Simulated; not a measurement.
## WS2 monolayer (2H): vibrational entropy S against temperature, fitted and tested on a withheld row

System: WS2 monolayer (2H), 1 W and 2 S in the cell. Cell as run: a = 3.146, b = 3.146, c = 30.000 Å, angles 90.0, 90.0, 120.0°, 3 atoms. From the study “Lattice dynamics of WS2 monolayer (2H)”.

Method: DFT PBEsol, scalar-relativistic, plane waves, PAW; PAW set soft_1. Settings shared by all rows: cutoff 420 eV, 12×12×1 k-mesh, 6×6×1 q-mesh, fixed occupations, PAW set soft 1. Values taken over the cell's volume include its vacuum. The program's warnings: phonon interpolation lacks quadrupole term. Without the field, the optical modes at Γ span 295 to 438 cm⁻¹. In a sheet or slab the interpolated bending branch near Γ is rough, since the rotational sum rule isn't imposed. Spin-orbit coupling is left out, which can matter for the heavy elements here. The starting cell was built on a prototype and not taken from a measurement. These are harmonic frequencies at zero temperature: anharmonic shifts, linewidths and thermal expansion are left out.

Harmonic thermodynamic functions per atom, from the density of states. Interpolated from a 6×6×1 q mesh.

Computed values, one withheld:

```csv
temperature (K),vibrational entropy S (J/mol-atom/K)
0,0.00
100,5.90
200,15.10
300,22.99
400,?
500,34.45
600,38.76
700,42.46
800,45.70
900,48.57
1000,51.15
```

**Question.** Fit the rows given and predict the vibrational entropy S at temperature = 400 K.

**Law.** At high temperature the harmonic entropy is S = 3R [ln(T/θ₀) + 1] + b/T², with kθ₀ the geometric mean of ħω, so S − 3R ln T is a straight line in 1/T² (3R = 24.943 J/(mol K), T in K). Only rows from 300 K up are used. In symbols, S − 3R ln T = c0 + c1 (10⁴/T²), with vibrational entropy S in J/mol-atom/K.

**Fit.** Least squares on 7 rows: the means are 0.0338953 for 10⁴/T² and -120.698 for S − 3R ln T; the sums about the means are Sxx = 0.00758787 and Sxy = 0.139989. So c1 = Sxy/Sxx = 18.4491 and c0 = -120.698 − c1 × 0.0338953 = -121.324.

```csv
temperature (K),10⁴/T²,S − 3R ln T,computed,fit,computed − fit
300,0.11111,-119.2817,22.99,22.998,-0.008
500,0.04,-120.5635,34.45,34.427,0.023
600,0.027778,-120.8012,38.76,38.750,0.010
700,0.020408,-120.9462,42.46,42.459,0.001
800,0.015625,-121.0369,45.70,45.701,-0.001
900,0.012346,-121.1049,48.57,48.579,-0.009
1000,0.01,-121.1529,51.15,51.163,-0.013
```

The intercept is 3R (1 − ln θ₀), so θ₀ = exp(1 − c0/3R) = 352 K, or 245 cm⁻¹.

**Prediction.** At temperature = 400 K, 10⁴/T² = 0.0625, the fit gives S − 3R ln T = -120.1709, so the law predicts 29.277 J/mol-atom/K. The computed value is 29.30 J/mol-atom/K, 0.023 above the prediction (0.1 % of it). The row lies between fitted rows, so this is an interpolation.

Run time: 6.7 min on 4 threads of Arm Neoverse V1, shared host (DFPT phonons, PBEsol, WS2, 3 atoms, k-mesh 12×12×1, cutoff 420 eV, q-mesh 6×6×1).

[Logs are printed without paths, hosts, clocks, repeated set-up lines and the standing remarks that a program may print on its own settings, such as how far it seeks lower states.]

[Hosts, paths, dates, database ids (printed as entryN), source tags and the programs' standing remarks are cut or masked in the printed files.]
